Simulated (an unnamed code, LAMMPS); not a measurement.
# Molecular dynamics of amorphous Hg33S25Se8 (66 atoms), part 2 of 2

Wanted: a short trajectory of amorphous Hg33S25Se8 (66 atoms) with its pair distributions.

unnamed code; Kohn-Sham DFT, revPBE, PAW (set soft_2), plane waves.

The cell: 33 Hg, 25 S and 8 Se. The quench rate of 300 K/ps far exceeds what a furnace or splat quench reaches. The starting topology of bonds comes from the classical model. The Brillouin zone is sampled at Γ only, in a cell whose shortest periodic width is 12 Å. The levels lack spin–orbit coupling.

So far. Step 3 (Dynamics started at 300 K): Mean square displacement from the first frame to the last: Hg 0.038 Å², S 0.22 Å², Se 0.039 Å².

## (3) Dynamics started at 300 K (continued)

Mean square displacement against time lag:

```csv
time lag (fs),Hg (Å²),S (Å²),Se (Å²)
2.0,2.1e-5,2.2e-4,3.9e-5
4.0,8.3e-5,8.8e-4,1.6e-4
6.0,1.9e-4,0.00199,3.5e-4
8.0,3.3e-4,0.00354,6.3e-4
10.0,5.1e-4,0.00553,9.8e-4
12.0,7.4e-4,0.00794,0.00141
14.0,0.00100,0.0108,0.00191
16.0,0.00130,0.0140,0.00248
18.0,0.00164,0.0176,0.00311
20.0,0.00202,0.0216,0.00381
22.0,0.00244,0.0259,0.00457
24.0,0.00290,0.0307,0.00537
26.0,0.00339,0.0357,0.00622
28.0,0.00391,0.0412,0.00711
30.0,0.00448,0.0469,0.00804
32.0,0.00507,0.0530,0.00898
34.0,0.00571,0.0593,0.00995
36.0,0.00637,0.0658,0.0109
38.0,0.00707,0.0725,0.0119
40.0,0.00781,0.0795,0.0129
42.0,0.00857,0.0865,0.0139
44.0,0.00937,0.0937,0.0149
46.0,0.0102,0.101,0.0159
48.0,0.0111,0.108,0.0169
```

Over the second half of 94 fs the temperature averages 611 K with swings of 34 K r.m.s. The conserved energy stays within 0.26 meV/atom, peak to peak. From first frame to last S has the largest mean square displacement, 0.22 Å² at the end; the farthest move is 0.83 Å. The mean temperature of 611 K lies well off the 300 K of the input, so the thermostat hasn't yet brought the run to equilibrium. The run spans 0.09 ps, too short for its means to be equilibrium values.

## (4) Local order late in the run

The g(r) is a mean over the second half; what follows it is taken at the last frame.

Density 7.67 g/cm³, 26.41 Å³ an atom.

Mean of 13 frames. Pair distribution functions g(r), in bins of 0.2 Å:

```csv
r (Å),total,Hg-Hg,Hg-S,Hg-Se,S-S,S-Se,Se-Se
1.70,0.02,0.00,0.00,0.00,0.17,0.00,0.00
1.90,0.01,0.00,0.00,0.00,0.10,0.00,0.00
2.10,0.08,0.00,0.00,0.00,0.15,0.67,0.00
2.30,0.65,0.00,1.59,0.00,0.07,0.35,0.00
2.50,1.81,0.00,4.29,1.24,0.06,0.35,0.00
2.70,1.85,0.00,2.86,6.08,0.19,0.00,0.00
2.90,0.90,0.34,0.95,3.24,0.16,0.00,2.45
3.10,0.59,0.37,0.69,0.30,1.14,0.00,2.25
3.30,0.64,1.04,0.32,0.52,1.33,0.00,0.00
3.50,0.56,0.79,0.44,0.19,0.93,0.43,0.00
3.70,1.03,2.18,0.54,0.61,0.93,0.49,1.61
3.90,1.27,1.80,0.63,0.89,2.33,1.56,0.00
4.10,1.27,1.72,0.81,0.69,1.69,2.02,1.35
4.30,1.75,2.19,1.28,0.97,2.25,2.34,3.75
4.50,1.44,1.21,1.18,1.90,1.60,1.85,4.34
4.70,1.03,1.12,0.98,1.07,1.00,0.84,1.62
4.90,0.76,0.62,0.98,0.41,0.58,0.92,0.91
5.10,0.75,0.48,1.04,0.67,0.56,0.76,0.00
5.30,0.72,0.70,0.85,0.63,0.56,0.50,1.54
5.50,0.69,0.63,0.78,0.62,0.82,0.41,0.27
5.70,0.74,0.78,0.71,0.83,0.82,0.46,1.33
5.90,1.10,0.62,1.33,1.54,1.10,0.83,1.44
```

Bonds by pair of elements; cutoffs follow the first minimum of g(r), held within bounds set by covalent radii, and pairs that aren't listed don't count as bonded:

```csv
pair A-B,cutoff (Å),bonds,mean length (Å),spread (Å),shortest (Å),B about A,A about B
Hg-S,3.15,82,2.62,0.212,2.25,2.48,3.28
Hg-Se,3.08,30,2.75,0.128,2.49,0.909,3.75
S-S,2.37,1,2.23,0,2.23,0.08,0.08
S-Se,2.54,1,2.51,0,2.51,0.04,0.125
```

The cutoff for Hg-S falls short of the minimum of g(r), so counts run low and odd coordinations can be artefacts.

How many atoms have how many bonded neighbours:

```csv
element,mean,2,3,4,5
Hg,3.39,1,20,10,2
S,3.4,3,10,11,1
Se,3.88,0,2,5,1
```

Bond angles (no mean is given where the spread exceeds 20°):

```csv
angle,count,mean (°),spread (°)
Hg-S-Hg,103,-,-
S-Hg-S,78,109,19.8
S-Hg-Se,51,107,17.4
Hg-Se-Hg,43,-,-
Se-Hg-Se,12,109,12.8
```

Bond length by coordination (bonds to H left out):

```csv
element,coordination,atoms,mean bond length (Å)
Hg,2,1,2.71
Hg,3,20,2.62
Hg,4,10,2.65
Hg,5,2,2.83
S,2,3,2.40
S,3,10,2.53
S,4,11,2.68
S,5,1,2.73
Se,3,2,2.73
Se,4,5,2.72
Se,5,1,2.81
```

Rings of the network by King's shortest-path rule, up to 12 atoms, one path for each pair of neighbours; H, halogens, alkali and alkaline-earth atoms are left out, and the last column divides by all other atoms, bonded or not:

```csv
ring size (atoms),rings,per network atom
3,1,0.015
4,4,0.061
5,2,0.03
6,31,0.47
7,4,0.061
8,48,0.727
9,3,0.045
10,9,0.136
12,2,0.03
```

Rings of 8 atoms are the most common (46 % of those counted); sizes run from 3 to 12, where the search stops.

## (5) Single point at the last frame

The last frame is solved once more, with the analyses that the dynamics left out.

Contents of input.yaml:

```yaml
crystal:
  lattice:
    - [12.034, 0.0, 0.0]
    - [0.0, 12.034, 0.0]
    - [0.0, 0.0, 12.034]
  atoms:
    - { symbol: Hg, position: [0.579, 0.2901, 0.59926] }
    - { symbol: Hg, position: [0.29891, 0.39345, 0.77005] }
    - { symbol: Hg, position: [0.10497, 0.54747, 0.50422] }
    - { symbol: Hg, position: [0.24577, 0.37339, 0.23771] }
    - { symbol: Hg, position: [0.88965, 0.80645, 0.63863] }
    - { symbol: Hg, position: [0.68619, 0.12602, 0.84331] }
    - { symbol: Hg, position: [0.77216, 0.03282, 0.4526] }
    - { symbol: Hg, position: [0.56087, 0.16055, 0.26746] }
    - { symbol: Hg, position: [0.34737, 0.09133, 0.79016] }
    - { symbol: Hg, position: [0.38418, 0.96104, 0.38123] }
    - { symbol: Hg, position: [0.33968, 0.67907, 0.25998] }
    - { symbol: Hg, position: [0.83907, 0.31911, 0.09671] }
    - { symbol: Hg, position: [0.99696, 0.14582, 0.83851] }
    - { symbol: Hg, position: [0.92717, 0.25974, 0.37894] }
    - { symbol: Hg, position: [0.38651, 0.63347, 0.60429] }
    - { symbol: Hg, position: [0.59962, 0.5196, 0.09574] }
    - { symbol: Hg, position: [0.92297, 0.60427, 0.20395] }
    - { symbol: Hg, position: [0.10974, 0.65101, 0.80418] }
    - { symbol: Hg, position: [0.06817, 0.41326, 0.98873] }
    - { symbol: Hg, position: [0.87142, 0.93792, 0.09846] }
    - { symbol: Hg, position: [0.03451, 0.84744, 0.29439] }
    - { symbol: Hg, position: [0.59473, 0.56058, 0.79249] }
    - { symbol: Hg, position: [0.9445, 0.46963, 0.67038] }
    - { symbol: Hg, position: [0.53455, 0.86644, 0.0443] }
    - { symbol: Hg, position: [0.66387, 0.74225, 0.37914] }
    - { symbol: Hg, position: [0.63422, 0.45361, 0.43245] }
    - { symbol: Hg, position: [0.33581, 0.22666, 0.48816] }
    - { symbol: Hg, position: [0.82738, 0.6376, 0.9158] }
    - { symbol: Hg, position: [0.37579, 0.11564, 0.09914] }
    - { symbol: Hg, position: [0.05863, 0.05075, 0.58315] }
    - { symbol: Hg, position: [0.56735, 0.89575, 0.63551] }
    - { symbol: Hg, position: [0.2579, 0.86133, 0.56357] }
    - { symbol: Hg, position: [0.12401, 0.96042, 0.91512] }
    - { symbol: S, position: [0.48683, 0.37517, 0.16708] }
    - { symbol: S, position: [0.74136, 0.26061, 0.2723] }
    - { symbol: S, position: [0.31096, 0.60441, 0.79255] }
    - { symbol: S, position: [0.37048, 0.91989, 0.71918] }
    - { symbol: S, position: [0.84391, 0.12869, 0.00126] }
    - { symbol: S, position: [0.0171, 0.63182, 0.02115] }
    - { symbol: S, position: [0.57478, 0.69081, 0.57332] }
    - { symbol: S, position: [0.33088, 0.24115, 0.91601] }
    - { symbol: S, position: [0.06648, 0.8823, 0.10347] }
    - { symbol: S, position: [0.72725, 0.5731, 0.27228] }
    - { symbol: S, position: [0.07471, 0.85737, 0.7095] }
    - { symbol: S, position: [0.35717, 0.94047, 0.00956] }
    - { symbol: S, position: [0.04722, 0.34359, 0.80418] }
    - { symbol: S, position: [0.72382, 0.83037, 0.01992] }
    - { symbol: S, position: [0.75253, 0.44462, 0.95058] }
    - { symbol: S, position: [0.27949, 0.47132, 0.04731] }
    - { symbol: S, position: [0.59633, 0.30252, 0.79739] }
    - { symbol: S, position: [0.21716, 0.17069, 0.63948] }
    - { symbol: S, position: [0.47663, 0.61028, 0.93569] }
    - { symbol: S, position: [0.84931, 0.13487, 0.64718] }
    - { symbol: S, position: [0.80428, 0.62508, 0.69679] }
    - { symbol: S, position: [0.50355, 0.82407, 0.2732] }
    - { symbol: S, position: [0.18012, 0.75225, 0.42136] }
    - { symbol: S, position: [0.25712, 0.65069, 0.088] }
    - { symbol: S, position: [0.7101, 0.9386, 0.77671] }
    - { symbol: Se, position: [0.25495, 0.13595, 0.2832] }
    - { symbol: Se, position: [0.81828, 0.32592, 0.5611] }
    - { symbol: Se, position: [0.56741, 0.08866, 0.48961] }
    - { symbol: Se, position: [0.30083, 0.4322, 0.55568] }
    - { symbol: Se, position: [0.04556, 0.43155, 0.30326] }
    - { symbol: Se, position: [0.85275, 0.83479, 0.42554] }
    - { symbol: Se, position: [0.02908, 0.08041, 0.36308] }
    - { symbol: Se, position: [0.42307, 0.47009, 0.34163] }
kpoints:
  mp_grid: { grid: [1, 1, 1] }
hamiltonian:
  xc: revpbe
scf:
  occupations: { method: gaussian, width: 0.05 }
output:
  forces: true
  stress: true
  populations: intrinsic
  dos:
    method: { smearing: { sigma: 0.15 } }
    de: 0.1
    projected: { site_lists: { Hg: [Hg], S: [S], Se: [Se] } }
  eigenvalues: true
  write_density: true
  write_potential: true
  volumetric_format: npy
  elf: true
```

Run with:

```sh
> dft run input.yaml --threads 4 --pin off --max-ram 8192MiB --backend cpu --events-out ev --progress --plain --runs-dir out
```

Numbers of over 12 decimals in the logs are rounded to 6 here.

Output:

```text
[...]
Crystal: 66 atoms, lattice volume = 1742.730 Å³
Basis set: ecut = 420 eV, 34049 PW (Γ), exchange–correlation on 162×162×162 points (8 copies of the dense FFT grid, shifted against one another)
Bands: 563, of which v1, the nominal top of the filled ones, is band 469 counted from 1 (468 counted from 0)
Symmetry: 1 space group operations
[...]
k-points: 1
[...]
SCF iter   1: F=—  HF=-522578.228086 eV  |F-HF|=—  |Δ(HF+E_count)|=         —  Δρ=4.83e-3  dr2=1.43e0  ethr=1.77e-3  ⟨swp⟩=6.0  Hψ=1991  notcnv=0  defer=7
[...]
SCF iter  13: F=-522578.065038 eV  HF=-522578.065038 eV  |F-HF|=1.89e-8  |Δ(HF+E_count)|=   1.25e-8  Δρ=7.78e-7  dr2=2.47e-8  ethr=1.07e-11  ⟨swp⟩=14.0  Hψ=4352  notcnv=0
SCF 1 converged in 13 iterations: F = -522578.065038 eV  dr2 = 2.47e-8
[...]
SCF converged after 13 iterations
Free energy (F): -522578.065038 eV
[...]
Internal energy: -522578.032901 eV  (E = F + TS)
E sigma→0 (E₀):  -522578.048970 eV
Entropy (-TS):   -0.032137 eV (-0.487 meV/atom)
Fermi energy:    8.432538 eV
[...]
--- Forces (eV/Å), atoms counted from 1 ---
  atom   1  Hg    -0.10125336     0.23878336    -0.32040540
  atom   2  Hg    -0.07790256    -0.78812433     0.69152759
  atom   3  Hg    -0.60106306    -0.03465388     0.20374096
  atom   4  Hg    -0.29986774    -0.16726522    -0.04041074
  atom   5  Hg    -0.02085258     0.07099464     0.36650077
  atom   6  Hg    -0.01825827     0.35807609    -0.10275204
  atom   7  Hg     0.41047877     0.19171571     0.22804807
  atom   8  Hg    -0.52221955     0.22248398    -0.37163233
  atom   9  Hg    -0.02362738     1.22816921     0.92094587
  atom  10  Hg     0.07568912     0.08032290    -0.38222914
  atom  11  Hg     0.83159628     0.13923623     1.10301697
  atom  12  Hg    -0.16428950     0.12203057    -0.17549590
  atom  13  Hg    -0.26892965    -0.29846803     0.33230912
  atom  14  Hg    -0.24550239     0.72322968     0.15597758
[...]
atom  65  Se     0.62894024    -0.84047510    -0.17648905
  atom  66  Se     0.03892865    -0.58948864    -0.97630314
  max |Σ_I F_I| component: 1.65e-5 eV/Å
--- Stress (GPa, compression-positive) ---
        4.615764       0.327547       0.217852
        0.327547       3.542669       0.516870
        0.217852       0.516870       4.314901
  P = ⅓ Tr σ = 4.1578 GPa (41.578 kbar)
--- Band table (eV) ---
[...]
--- intrinsic populations: 66 sites ---
  site symbol       q [e]
     0     Hg     19.1891
     1     Hg     18.9971
     2     Hg     19.4705
[...]
65     Se     16.5307
  spilling = 0.000000 (of n_electrons = 938.000000)
```

The job ended after 57 s (4 threads of Arm Neoverse V1, shared host; peak memory 2.7 GiB).

Read from the output:

```
free energy                             : -522578.0650 eV
free energy per atom                    : -7917.8495 eV/atom
SCF cycles                              : 13
pressure                                : 4.158 GPa
r.m.s. force component                  : 0.4981 eV/Å
longest force                           : 2.364 eV/Å
Fermi energy                            : 8.433 eV
levels partly filled by over 2 per cent : 2
```

Length of the force by element:

```csv
element,coordination,atoms,mean length of the force (eV/Å),spread,least,most
Hg,all,33,0.657,0.361,0.258,1.54
S,all,25,0.844,0.557,0.167,2.36
Se,all,8,0.680,0.408,0.178,1.35
```

Intrinsic-atomic-orbital charges by element:

```csv
element,coordination,atoms,mean charge (e),spread,least,most
Hg,all,33,0.902,0.137,0.529,1.06
S,all,25,-0.924,0.192,-1.14,-0.422
Se,all,8,-0.831,0.158,-1.03,-0.531
```

Density of states as counts of states in windows of 1 eV (from the Fermi level), total and the larger projections:

```csv
from (eV),to (eV),total,Hg d,S p,Hg s,Se p,S s
-14,-13,20.3,1.1,0.2,1.8,0.1,8.7
-13,-12,37.6,2.7,0.4,2.4,0.1,27.4
-12,-11,5.6,0.4,0.2,0.2,0.1,4.0
-11,-9,0.0,0.0,0.0,0.0,0.0,0.0
-9,-8,2.3,1.7,0.4,0.1,0.0,0.1
-8,-7,94.2,79.7,8.4,2.5,2.8,0.5
-7,-6,219.1,204.7,6.8,2.8,2.3,1.7
-6,-5,28.8,17.7,3.4,4.8,1.7,0.8
-5,-4,36.5,6.8,11.9,11.5,4.2,1.3
-4,-3,27.0,3.1,12.6,4.9,4.5,0.9
-3,-2,38.6,3.4,23.4,2.0,7.6,0.5
-2,-1,49.5,4.3,31.5,1.7,9.5,0.4
-1,0,32.1,2.0,20.7,2.8,4.6,0.3
0,1,15.7,0.5,6.0,4.7,2.6,0.3
1,2,22.9,0.4,7.4,8.2,3.0,0.6
2,3,25.1,0.4,7.6,9.5,2.3,0.4
3,4,17.3,0.1,1.8,2.0,0.5,0.1
4,5,33.1,0.1,1.8,1.5,0.5,0.1
```

Between -26 and -14 eV lie 2 more states.

The stored curve holds about 594 of the 938 electrons; the rest, give or take the few that broadening carries across the Fermi level, lie in deeper levels below its range.

The levels nearest the highest filled one (over half full), pooled over k-points and spins:

```csv
level less the highest filled one (eV),occupation
-0.395,2
-0.346,2
-0.273,2
-0.203,2
-0.0979,2
0,1.71
0.0751,0.289
0.230,0
0.434,0
0.591,0
0.678,0
0.841,0
```

Valence density in the bc plane at fractional x = 0.059, with atoms of Hg and S and Se within 0.2 Å of it. It is the smooth field of the valence electrons, not physical close to the nuclei.

Values in units of 1e0 e/Å³, 13 rows by 16 columns, each cell a mean:
```
0.4 0.1 0.1 0.1 0.1 1.1 7.5 3.9 0.3 0.4 0.6 0.2 0.0 0.1 0.5 1.3
0.5 0.6 1.5 0.5 0.3 0.7 0.7 0.2 0.1 0.3 0.9 0.3 0.1 0.1 0.4 1.3
0.1 0.5 1.5 0.5 0.7 0.8 0.8 0.2 0.1 1.0 4.1 1.2 0.2 0.4 0.4 0.2
0.1 0.1 0.1 0.1 0.2 0.5 0.4 0.1 0.1 0.2 0.6 0.3 0.5 0.9 0.9 0.3
3.0 2.6 0.2 0.0 0.0 0.0 0.1 0.2 0.2 0.1 0.0 0.0 0.2 0.7 0.6 0.4
8.8 7.5 0.5 0.0 0.0 0.0 0.0 0.2 1.2 0.9 0.1 0.0 0.0 0.1 0.1 0.7
0.8 0.8 0.2 0.0 0.0 0.0 0.0 0.4 3.9 2.9 0.2 0.1 0.1 0.0 0.0 0.1
0.7 2.6 0.5 0.1 0.1 0.1 0.2 0.3 0.5 0.3 0.1 0.1 0.2 0.2 0.1 0.1
1.3 5.9 0.8 0.1 0.1 0.3 5.3 6.0 0.4 0.1 0.0 0.1 0.9 5.1 2.3 0.2
0.2 0.3 0.1 0.0 0.0 0.3 4.2 4.7 0.3 0.1 0.0 0.1 1.1 6.4 2.9 0.2
0.0 0.0 0.0 0.0 0.0 0.1 0.2 0.2 0.1 0.1 0.1 0.0 0.2 0.6 0.7 0.2
0.1 0.0 0.0 0.0 0.0 0.1 0.2 0.1 0.1 0.2 0.3 0.1 0.2 0.9 0.8 0.6
0.1 0.0 0.0 0.0 0.0 0.9 6.5 3.3 0.3 0.8 1.0 0.4 0.1 0.5 0.6 0.3
```
Columns run along b (12.0 Å), rows up along c (12.0 Å). Atoms in or near the plane, at fractional coordinates: Hg at (0.41, 0.99), Hg at (0.05, 0.58), S at (0.88, 0.10), S at (0.86, 0.71), S at (0.34, 0.80), Se at (0.43, 0.30).

ELF in the bc plane at fractional x = 0.059, with atoms of Hg and S and Se within 0.2 Å of it. It is the smooth field of the valence electrons, not physical close to the nuclei.

Ten even steps from '0' (0.00) to '9' (0.90), each cell a mean:
```
3221111001235675423788997300112233
4322232101233444321345542100023444
3223443223676532110122222100013444
3223454237867873101234443211122233
1223443248722785101345553225776421
0112332248977874111234443258889862
1111111125788642111123322378526973
2332110000233222222111111378647862
4554311000000122222211000257888632
5765421000000012223332100013443224
5665421000000013344443200000000124
3443220000000023445543211100000012
3344421000000012345543212331000012
6888764211112333223332113432111014
8866875211135787642110012222222115
8866885211257877885200001224454324
7888874101268633787310001245665422
3677642000268867886211001245555321
0122210000146888753111100123333321
1000000000012444310111100024567764
5100000000000110000123320148954898
5100000000112222112577863159941698
2000000001233444325898997238987875
1100000001345665424998998314776432
```
Columns run along b (12.0 Å), rows up along c (12.0 Å). Atoms in or near the plane, at fractional coordinates: Hg at (0.41, 0.99), Hg at (0.05, 0.58), S at (0.88, 0.10), S at (0.86, 0.71), S at (0.34, 0.80), Se at (0.43, 0.30).

Mean intrinsic-atomic-orbital charges: Hg +0.90, S -0.92, Se -0.83 e. Within 0.4 eV of the Fermi level the largest share is S p (57 % of the projected weight).

The surroundings of S37, which bears the longest force, nearest first, numbered as they follow in the input and with coordinates relative to it.

```csv
atom,x,y,z,distance (Å),bonds,intrinsic-atomic-orbital charge (e),Fx,Fy,Fz (eV/Å)
S37,0.00,0.00,0.00,0.00,3,-0.91,0.44,-2.23,-0.65
Hg9,-0.28,2.06,0.85,2.25,3,1.05,-0.02,1.23,0.92
Hg32,-1.35,-0.70,-1.87,2.42,3,0.95,0.10,0.46,0.54
Hg31,2.37,-0.29,-1.01,2.59,4,0.99,0.26,0.04,0.30
S45,-0.16,0.25,3.49,3.51,3,-0.99,-0.40,-0.58,-0.47
S44,-3.56,-0.75,-0.12,3.64,5,-1.12,-0.11,0.12,-0.01
S51,-1.85,3.02,-0.96,3.67,3,-1.12,-0.79,0.17,0.07
Hg15,0.19,-3.45,-1.38,3.72,3,0.93,0.11,0.02,-0.40
Hg33,-2.97,0.49,2.36,3.82,3,0.57,0.07,0.43,-0.31
S36,-0.72,-3.80,0.88,3.96,3,-0.77,-0.25,0.49,1.02
S40,2.46,-2.76,-1.76,4.09,4,-1.03,0.17,0.15,-0.17
Hg10,0.16,0.50,-4.07,4.10,3,0.74,0.08,0.08,-0.38
S58,4.09,0.23,0.69,4.15,2,-0.96,0.30,-0.64,-0.22
Se61,2.37,2.03,-2.76,4.17,5,-0.99,-0.36,-0.12,-0.16
```

The column of bonds counts only the pairs Hg-S within 3.15 Å, Hg-Se within 3.08 Å, S-S within 2.37 Å, S-Se within 2.54 Å; other neighbours, such as metal atoms beside each other in a compound, aren't counted, and periodic images can show an atom twice.

## (6) What came out

* mean temperature, second half: 610.9 K
* temperature swing, second half: 33.83 K
* slope of the conserved energy against time, by least squares: -1.317 meV/atom/ps
* free energy per atom: -7917.8495 eV/atom
* pressure: 4.158 GPa
* r.m.s. force component: 0.4981 eV/Å
* wall time of the 2 DFT runs: 21 min

**Reading.** Over the second half of 94 fs the temperature averages 611 K with swings of 34 K r.m.s. The conserved energy stays within 0.26 meV/atom, peak to peak. The mean temperature of 611 K lies well off the 300 K of the input, so the thermostat hasn't yet brought the run to equilibrium. The run spans 0.09 ps, too short for its means to be equilibrium values. Counting bands leaves a spacing of only 0.075 eV (at Γ alone), which the smearing bridges: 2 levels are partly filled by over 2 %, so a gap, if any, is small at this level.

What to keep in mind: The pressure of 4.2 GPa is that of one thermal frame at a volume set beforehand, without the kinetic term.

[Logs are printed without paths, hosts, clocks, repeated set-up lines and the standing remarks that a program may print on its own settings, such as how far it seeks lower states.]

[Hosts, paths, dates, database ids (printed as entryN), source tags and the programs' standing remarks are cut or masked in the printed files.]
